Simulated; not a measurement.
# How does a perpendicular field change the gap of a stack? 1T-MgBr2 5 layers, AA; H-type WSe2 3 layers, AA'; and others

A field along the normal shifts the electron levels of the layers of a stack against each other, which can narrow the gap. How much does it do so in these stacks?

**Method.** Plane waves with PAW datasets (the program's set soft_2), functional as listed. Cell and atoms are relaxed without field and then held; the field is the one outside the slab, along the direction from the lower to the upper layer, with a dipole correction. It raises electron energies on the upper side; 18 Å of vacuum. The vacuum step is the upper level less the lower, without field. Each gap is the smaller of those found on the symmetry path and on the k-mesh.

Results:

| stack | functional | outer atoms apart (Å) | vacuum step (eV) | gap, no field (eV) | largest field (V/Å) | gap there (eV) | mean slope (eV per V/Å) |
| --- | --- | --- | --- | --- | --- | --- | --- |
| 1T-MgBr2 5 layers, AA | PBE-D3(BJ) | 28.2 | 0.00 | 4.50 | 0.3 | 2.44 | −6.89 |
| 1T-HfS2 3 layers, AB | PBE-D3(BJ) | 15.1 | 0.00 | 1.01 | 0.4 | 0.21 | −2.01 |
| H-type WTe2 6 layers, AA' | PBE-D3(BJ) | 38.0 | 0.00 | 0.76 | 0.3 | 0.21 | −1.82 |
| H-type MoS2 3 layers, AA' | PBE-D3(BJ) | 15.2 | 0.00 | 1.01 | 0.4 | 0.72 | −0.72 |
| arsenene bilayer, AA' | PBE-D3(BJ) | 6.6 | 0.00 | 1.27 | 0.4 | 0.99 | −0.70 |
| H-type WSSe bilayer, 3R (AB) | PBE-D3(BJ) | 9.5 | +1.30 | 1.06 | 0.4 | 0.80 | −0.67 |
| H-type WSe2 3 layers, AA' | PBE-D3(BJ) | 16.2 | 0.00 | 1.08 | 0.4 | 0.86 | −0.56 |

**Answer.** The mean slope runs from −6.89 (1T-MgBr2 5 layers, AA) to −0.56 eV per V/Å (H-type WSe2 3 layers, AA'). The gap changes in every stack. Unscreened, electron energies at the outer atoms would part by the field times their distance, 28.2 eV per V/Å for 1T-MgBr2 5 layers, AA; its mean slope is 24 % of that, as the stack screens the field and band edges need not sit on the outer layers.

**Limits.** The change need not be linear, and the largest fields differ between rows. Spin-orbit coupling is left out; slopes are formed before rounding. Magnetic stacks, RPBE runs, gaps under 0.3 eV, affinities under 2.5 eV (where a strong field can spill charge into the vacuum) and elements from Hg on are not in this series. A stack with a vacuum step answers the two signs of the field differently. The table is a selection: not every member that was run is listed.

Measured cost of this study's runs, whether or not they are used above (PBE-D3(BJ), cutoff 420 eV), on shared hosts:

| run | formula | atoms | k-mesh | hardware | runs | wall time |
| --- | --- | --- | --- | --- | --- | --- |
| cell relaxation | various | 6 to 18 | 12×12×1 | 4 threads of Arm Neoverse V1 | 5 | 1.8 to 33 min each |
| SCF, bands and DOS | various | 6 to 18 | 12×12×1 to 18×18×1 | 4 threads of Arm Neoverse V1 | 5 | 21 s to 7.2 min each |
| SCF and bands | various | 6 to 18 | 12×12×1 to 18×18×1 | 4 threads of Arm Neoverse V1 | 38 | 22 s to 9 min each |
| cell relaxation | MoS2; As | 4 to 9 | 12×12×1 | 4 threads of Intel Xeon at 2.70GHz | 2 | 60 s to 1.8 min each |
| SCF, bands and DOS | MoS2; As | 4 to 9 | 18×18×1 | 4 threads of Intel Xeon at 2.70GHz | 2 | 15 to 27 s each |
| SCF and bands | MoS2; As | 4 to 9 | 18×18×1 | 4 threads of Intel Xeon at 2.70GHz | 20 | 15 to 30 s each |
